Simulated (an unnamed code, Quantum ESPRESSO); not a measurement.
# hBN, 3×3 cell, one N replaced by O: simulated STM images, part 3 of 5

Aim: filled- and empty-state images of hBN, 3×3 cell, one N replaced by O in the Tersoff-Hamann picture.

Quantum ESPRESSO 7.5; plane-wave DFT, PBE, GBRV ultrasoft pseudopotentials; geometry and cross-check by the unnamed code with PAW datasets.

So far. Step 2 (Geometry from the unnamed code): The relaxation lowers the energy by 10 meV an atom. Step 4 (Electrostatic potential): A straight line through the vacuum has a slope of 5 meV/Å; the tail of the density may enter that fit.

**5. Denser mesh at fixed density**

An energy window needs more k-points and empty bands than the ground state, and tightly converged tails in the vacuum.

nscf.in reads:

```
&control
  prefix = 'nscf'
  outdir = './out'
  pseudo_dir = './pseudo'
  calculation = 'nscf'
/
&system
  ibrav = 0
  nat = 18
  ntyp = 3
  ecutwfc = 40
  ecutrho = 200
  occupations = 'smearing'
  smearing = 'gaussian'
  degauss = 0.01
  nbnd = 53
  nspin = 2
  starting_magnetization(1) = 0.17
/
&electrons
  conv_thr = 1e-09
  mixing_beta = 0.4
  electron_maxstep = 120
  mixing_mode = 'local-TF'
  diago_full_acc = .true.
/
ATOMIC_SPECIES
  O   15.9990  o_pbe_v1.2.uspp.F.UPF
  N   14.0070  n_pbe_v1.2.uspp.F.UPF
  B   10.8100  b_pbe_v1.4.uspp.F.UPF
CELL_PARAMETERS angstrom
  7.53599999998872 0.00000000000000 0.00000000000000
  -3.76799999999436 6.52636744290976 0.00000000000000
  0.00000000000000 0.00000000000000 15.00000000000000
ATOMIC_POSITIONS crystal
  O   0.222222222222 0.111111111111 0.500000000000
  N   0.222596606152 0.443963513264 0.500000000000
  N   0.222596606152 0.778633092888 0.500000000000
  N   0.554700240445 0.110736727181 0.500000000000
  N   0.554700240445 0.443963513264 0.500000000000
  N   0.555555555556 0.777777777778 0.500000000000
  N   0.889369820069 0.110736727181 0.500000000000
  N   0.888888888889 0.444444444444 0.500000000000
  N   0.889369820069 0.778633092888 0.500000000000
  B   0.107461626521 0.225871706812 0.500000000000
  B   0.110876267893 0.555438133946 0.500000000000
  B   0.107461626521 0.881589919709 0.500000000000
  B   0.451743413624 0.225871706812 0.500000000000
  B   0.445202546538 0.557071759743 0.500000000000
  B   0.445202546538 0.888130786795 0.500000000000
  B   0.777895199387 0.222457065441 0.500000000000
  B   0.777895199387 0.555438133946 0.500000000000
  B   0.776261573590 0.888130786795 0.500000000000
K_POINTS automatic
  7 7 1 0 0 0
```

Launch:

```bash
cp -r out/scf.save out/nscf.save
cp out/scf.xml out/nscf.xml
OMP_NUM_THREADS=1 mpirun -n 4 pw.x -nk 1 -in nscf.in > nscf.out
```

The log of the run:

```text
[banner, memory and clock lines left out]
Program PWSCF v.7.5 starts
[citation notice left out]

[...]
Message from routine setup:
[...]
bravais-lattice index     =            0
     lattice parameter (alat)  =      14.2410  a.u.
     unit-cell volume          =    4978.5202 (a.u.)^3
     number of atoms/cell      =           18
     number of atomic types    =            3
     number of electrons       =        73.00
     number of Kohn-Sham states=           53
     kinetic-energy cutoff     =      40.0000  Ry
     charge density cutoff     =     200.0000  Ry
     Exchange-correlation=  SLA  PW   PBX  PBC
                           (   1   4   3   4   0   0   0)

[...]
PseudoPot. # 1 for O  read from file:
     ./pseudo/o_pbe_v1.2.uspp.F.UPF
     Pseudo is Ultrasoft + core correction, Zval =  6.0
     Generated by new atomic code, or converted to UPF format
     Using radial grid of  737 points,  5 beta functions with:
                l(1) =   0
                l(2) =   0
                l(3) =   1
                l(4) =   1
                l(5) =   2
     Q(r) pseudized with  8 coefficients,  rinner =    0.900   0.900   0.900
                                                       0.900   0.900

     PseudoPot. # 2 for N  read from file:
     ./pseudo/n_pbe_v1.2.uspp.F.UPF
     Pseudo is Ultrasoft + core correction, Zval =  5.0
     Generated by new atomic code, or converted to UPF format
     Using radial grid of  729 points,  4 beta functions with:
                l(1) =   0
                l(2) =   0
                l(3) =   1
                l(4) =   1
     Q(r) pseudized with  8 coefficients,  rinner =    0.900   0.900   0.900

     PseudoPot. # 3 for B  read from file:
     ./pseudo/b_pbe_v1.4.uspp.F.UPF
     Pseudo is Ultrasoft + core correction, Zval =  3.0
     Generated by new atomic code, or converted to UPF format
     Using radial grid of  781 points,  4 beta functions with:
                l(1) =   0
                l(2) =   0
                l(3) =   1
                l(4) =   1
     Q(r) pseudized with  8 coefficients,  rinner =    1.100   1.100   1.100

     atomic species   valence    mass     pseudopotential
     O                 6.00    15.99900     O ( 1.00)
     N                 5.00    14.00700     N ( 1.00)
     B                 3.00    10.81000     B ( 1.00)

     Starting magnetic structure
     atomic species   magnetization
     O               0.170
     N               0.000
     B               0.000

     12 Sym. Ops. (no inversion) found ( 8 have fractional translation)

[...]
number of k points=     8  Gaussian smearing, width (Ry)=  0.0100
[...]
Dense  grid:   237697 G-vectors     FFT dimensions: (  72,  72, 128)

     Smooth grid:   170263 G-vectors     FFT dimensions: (  60,  60, 120)

     Generating pointlists ...
     new r_m :   0.0820 (alat units)  1.1677 (a.u.) for type    1
     new r_m :   0.0780 (alat units)  1.1101 (a.u.) for type    2
     new r_m :   0.0780 (alat units)  1.1101 (a.u.) for type    3

     The potential is recalculated from file :
     ./out/nscf.save/charge-density

     negative rho (up, down):  2.568E-05 6.810E-04
     Starting wfcs are   72 randomized atomic wfcs

     Band Structure Calculation
     Davidson diagonalization with overlap
     c_bands:  1 eigenvalues not converged

     ethr =  1.37E-12,  avg # of iterations = 70.2

     End of band structure calculation

 ------ SPIN UP ------------

          k = 0.0000 0.0000 0.0000 ( 21267 PWs)   bands (ev):

   -25.1066 -20.9508 -19.5119 -19.5119 -19.3998 -19.3998 -19.2148 -17.9869
   -17.7624 -12.6002 -12.6002 -11.3886 -11.3886 -10.8654 -10.6743 -10.6743
   -10.6577 -10.5918 -10.5918  -9.5500  -8.0410  -8.0410  -7.8726  -7.6097
    -7.2897  -7.2897  -7.1755  -6.4400  -6.4400  -6.2187  -6.2187  -6.1177
    -5.3361  -5.3361  -4.1844  -3.6841   0.7525   0.7525   0.8423   1.7281
     2.0654   2.1297   3.2218   3.2218   3.2811   3.2917   3.2917   3.3931
     4.0650   4.1753   4.1753   4.3482   4.3482

          k = 0.0000 0.1650 0.0000 ( 21257 PWs)   bands (ev):

   -25.1061 -20.9288 -19.7714 -19.6674 -19.3855 -19.1899 -18.9260 -18.0208
   -17.8256 -12.7045 -12.6699 -11.6199 -11.4034 -11.2183 -10.8812 -10.7773
   -10.2827 -10.2314  -9.7919  -9.5179  -8.1631  -8.1164  -7.9221  -7.7341
    -7.3773  -7.3413  -7.0691  -6.7810  -6.6381  -6.2290  -5.9391  -5.6319
    -5.5180  -5.4145  -4.2475  -3.7996   0.7965   0.8366   0.9192   1.6891
     1.9524   2.2025   2.5947   2.7992   3.1612   3.3460   3.6223   3.6571
     3.8145   3.8898   4.1323   4.2281   4.7245

[...]
the Fermi energy is     0.8788 ev
     (compare with:     0.8798 eV, computed in scf)

[...]
```

Numbers from this step:

| Quantity | Value |
| --- | --- |
| Fermi energy | 0.8788 eV |

**6. States from -1 to 0 eV**

plot_num = 10 sums |ψ|² between emin and emax. In the Tersoff-Hamann picture the current is taken as proportional to this sum, best at low bias; filled states show at negative sample bias.

ildos0.in reads:

```
&inputpp
  prefix = 'nscf'
  outdir = './out'
  filplot = 'ildos0.dat'
  plot_num = 10
  emin = -0.1212
  emax = 0.8788
/
```

Launch:

```bash
OMP_NUM_THREADS=1 mpirun -n 4 pp.x -in ildos0.in > ildos0.out
```

The log of the run:

```text
[banner, memory and clock lines left out]
Program POST-PROC v.7.5 starts

          URL

     ./out/nscf.save/

     IMPORTANT: XC functional enforced from input :
     Exchange-correlation= PBE
                           (   1   4   3   4   0   0   0)
     Any further DFT definition will be discarded
     Please, verify this is what you really want

     negative rho (up, down):  2.568E-05 6.810E-04

     Calling punch_plot, plot_num =  10
     Writing data to file  ildos0.dat
     Message from routine chdens:
     namelist plot not found or invalid, exiting
```

Numbers from this step:

| Property | Result |
| --- | --- |
| corrugation, -1 to 0 eV, current set at 3.5 Å | 1.228 Å |
| decay constant κ of the states from -1 to 0 eV (the density falls as exp(−2κz)) | 0.6450 Å⁻¹ |

Window -1 to 0 eV. The planar mean of the window's density by height over the top atom:

```tsv
height over the top atom (Å)	planar mean of the window's density (e/Å³)
1.50	0.00202
1.70	0.00121
1.90	7.3e-4
2.10	4.5e-4
2.30	2.9e-4
2.50	1.9e-4
2.70	1.3e-4
2.90	9.3e-5
3.10	7.0e-5
3.30	5.4e-5
3.50	4.3e-5
3.70	3.5e-5
3.90	2.9e-5
4.10	2.5e-5
4.30	2.1e-5
4.50	1.7e-5
4.70	1.5e-5
4.90	1.3e-5
```

Density over a1 and a2. Window -1 to 0 eV about the Fermi level; constant height, 2.5 Å over the top atom.

Ten even steps from '_' (0.53 × 1e-4 e/Å³) to '@' (4.93 × 1e-4 e/Å³), each cell a mean:
```
::--++**%%%%%%##**==::....__..::----======----::::----======--::....__..
--++##%%@@@@%%##++--..__....::==++++++==----::::----==++++++==::..____..
==**%%@@@@@@##++--..____..--==++**++==--::....::--==++**++++--::..__..::
++##%%%%%%**==::..____..::==++++++==::..______..--==++++==--::..____..--
++******++--::..______..----====--::..________::--======--::..______..--
======--::....______..::------::::..______....::------::::..______..::--
::::::::............::::::::::::::::::::::::::::::::::::............::::
..............::::::::::::------========------::::::::::::..............
......::::::::::::::::::----==++++++++====--::::::::::::::::::..........
....::::::::::::......::--==++++++++====--::......::::::::::......______
....::::::::....____....::--======----::..____......::::::....__________
............__________....::::::::..__________..............____________
..............__________........__________..............________________
..::::::::::::::::..................::::::::::::::......______________..
::--==++++++++++==--::::::::::--==++++++++==----::......................
--==**##%%%%##**++==------==++**##%%%%##**++--::::........::........::::
==**%%@@@@@@%%##**++====++**%%@@@@@@%%##++==::......::::::::::......::--
++##%%@@@@@@##**++====++**%%@@@@@@%%**==--::........::::::::........::--
==**########**++====++++**######**++--::..____....::::::::....______..--
--==++++++++========++++++++++==--....________....::::::....________..::
::--======++++++++======----::....______......::::::::::......______....
..::--==++******++++==--::....__....::::::::::::::::::::::::::....____..
```
Columns: a1 from 0 to 0.972; rows upwards: a2 from 0 to 0.972.

Density over a1 and a2. Window -1 to 0 eV about the Fermi level; constant height, 3.5 Å over the top atom.

Values in units of 1e-5 e/Å³, 12 rows by 16 columns, each cell a mean:
```
5.6 7.0 7.6 6.9 5.4 4.1 3.6 3.6 3.7 3.6 3.5 3.6 3.7 3.6 3.5 4.2
5.9 6.8 6.5 5.2 3.9 3.4 3.7 3.8 3.5 3.2 3.3 3.7 3.8 3.5 3.5 4.3
5.4 5.5 4.7 3.7 3.3 3.5 3.6 3.4 3.0 2.9 3.3 3.6 3.5 3.3 3.5 4.4
4.5 4.2 3.7 3.3 3.4 3.6 3.5 3.4 3.2 3.3 3.5 3.6 3.4 3.3 3.7 4.2
3.7 3.6 3.5 3.4 3.5 3.6 3.7 3.7 3.7 3.6 3.5 3.5 3.5 3.5 3.6 3.7
3.4 3.5 3.5 3.3 3.3 3.4 3.7 3.7 3.5 3.3 3.3 3.4 3.5 3.4 3.3 3.3
3.5 3.7 3.7 3.5 3.4 3.5 3.5 3.5 3.5 3.6 3.6 3.6 3.4 3.2 3.1 3.2
4.1 4.5 4.8 4.8 4.6 4.5 4.5 4.7 4.8 4.7 4.3 3.8 3.4 3.3 3.3 3.6
5.1 6.1 6.6 6.6 6.3 6.3 6.5 6.6 6.2 5.2 4.3 3.7 3.5 3.5 3.6 4.1
5.8 7.0 7.6 7.6 7.4 7.6 7.6 6.9 5.6 4.3 3.7 3.5 3.5 3.5 3.7 4.4
5.7 7.0 7.6 7.7 7.6 7.3 6.4 5.2 4.0 3.4 3.3 3.5 3.4 3.3 3.5 4.4
5.4 6.8 7.5 7.6 6.9 5.7 4.5 3.6 3.3 3.4 3.5 3.5 3.5 3.3 3.5 4.2
```
Columns: a1 from 0 to 0.972; rows upwards: a2 from 0 to 0.972.

Tip height over the top atom over a1 and a2. Window -1 to 0 eV about the Fermi level; constant current, set by the mean density at 3.5 Å.

Values in Å, 12 rows by 16 columns, each cell a mean:
```
3.73 3.90 3.95 3.89 3.68 3.43 3.29 3.33 3.37 3.35 3.33 3.36 3.37 3.32 3.27 3.46
3.76 3.84 3.82 3.67 3.34 3.24 3.35 3.40 3.31 3.18 3.25 3.37 3.39 3.30 3.23 3.49
3.69 3.70 3.57 3.30 3.14 3.30 3.36 3.28 3.04 2.98 3.24 3.36 3.32 3.17 3.21 3.52
3.52 3.46 3.31 3.20 3.26 3.33 3.33 3.26 3.20 3.25 3.33 3.33 3.26 3.20 3.30 3.47
3.33 3.31 3.29 3.28 3.30 3.34 3.37 3.39 3.38 3.35 3.32 3.30 3.29 3.28 3.31 3.33
3.24 3.29 3.28 3.21 3.20 3.28 3.35 3.36 3.29 3.21 3.21 3.27 3.29 3.25 3.16 3.16
3.27 3.33 3.31 3.23 3.18 3.24 3.28 3.25 3.19 3.23 3.30 3.32 3.24 3.11 3.02 3.12
3.44 3.54 3.59 3.60 3.55 3.54 3.54 3.57 3.59 3.57 3.49 3.37 3.23 3.15 3.17 3.29
3.63 3.75 3.83 3.85 3.82 3.82 3.84 3.84 3.76 3.66 3.49 3.35 3.28 3.27 3.32 3.45
3.73 3.88 3.95 3.97 3.96 3.96 3.95 3.86 3.70 3.49 3.31 3.28 3.30 3.27 3.31 3.52
3.75 3.89 3.97 3.99 3.98 3.93 3.83 3.65 3.36 3.17 3.21 3.28 3.26 3.16 3.21 3.50
3.72 3.88 3.96 3.97 3.90 3.75 3.53 3.29 3.20 3.26 3.31 3.33 3.28 3.21 3.22 3.46
```
Columns: a1 from 0 to 0.972; rows upwards: a2 from 0 to 0.972.

Density of the states in the window in the ca plane at fractional y = 0.111, with atoms of O and N within 0.2 Å of it.

Values in units of 1e-2 Å⁻³, 11 rows by 16 columns, each cell a mean:
```
0.0 0.0 0.0 0.0 0.0 0.0 0.1 0.3 0.3 0.1 0.0 0.0 0.0 0.0 0.0 0.0
0.0 0.0 0.0 0.0 0.0 0.0 0.1 0.4 0.4 0.1 0.0 0.0 0.0 0.0 0.0 0.0
0.0 0.0 0.0 0.0 0.0 0.0 0.2 0.5 0.4 0.3 0.0 0.0 0.0 0.0 0.0 0.0
0.0 0.0 0.0 0.0 0.0 0.0 0.2 0.5 0.4 0.3 0.0 0.0 0.0 0.0 0.0 0.0
0.0 0.0 0.0 0.0 0.0 0.0 0.0 0.4 0.5 0.1 0.0 0.0 0.0 0.0 0.0 0.0
0.0 0.0 0.0 0.0 0.0 0.0 0.1 0.4 0.3 0.2 0.0 0.0 0.0 0.0 0.0 0.0
0.0 0.0 0.0 0.0 0.0 0.0 0.3 0.8 0.6 0.5 0.1 0.0 0.0 0.0 0.0 0.0
0.0 0.0 0.0 0.0 0.0 0.0 0.1 0.7 0.8 0.2 0.0 0.0 0.0 0.0 0.0 0.0
0.0 0.0 0.0 0.0 0.0 0.0 0.0 3.2 4.2 0.1 0.0 0.0 0.0 0.0 0.0 0.0
0.0 0.0 0.0 0.0 0.0 0.0 0.2 0.6 0.5 0.3 0.1 0.0 0.0 0.0 0.0 0.0
0.0 0.0 0.0 0.0 0.0 0.0 0.3 0.7 0.6 0.4 0.1 0.0 0.0 0.0 0.0 0.0
```
Columns run along c (15.0 Å), rows up along a (7.5 Å). Atoms in or near the plane, at fractional coordinates: O at (0.50, 0.22), N at (0.50, 0.55), N at (0.50, 0.89).

Shared out to the nearest atoms, the density of the states in the window (by size) has 78 % on B; its largest share on one atom is 11 % (B14), and it takes 10 of the 18 atoms to pass 80 %.

(Part 3 of 5 ends here.)

[Logs are printed without paths, hosts, clocks, repeated set-up lines and the standing remarks that a program may print on its own settings, such as how far it seeks lower states.]

[Hosts, paths, dates, database ids (printed as entryN), source tags and the programs' standing remarks are cut or masked in the printed files.]

[Maps of the electrostatic potential energy from the unnamed code leave out the sawtooth potential of an applied field or a dipole correction, so their vacuum need not be flat; planar profiles and work functions include it.]
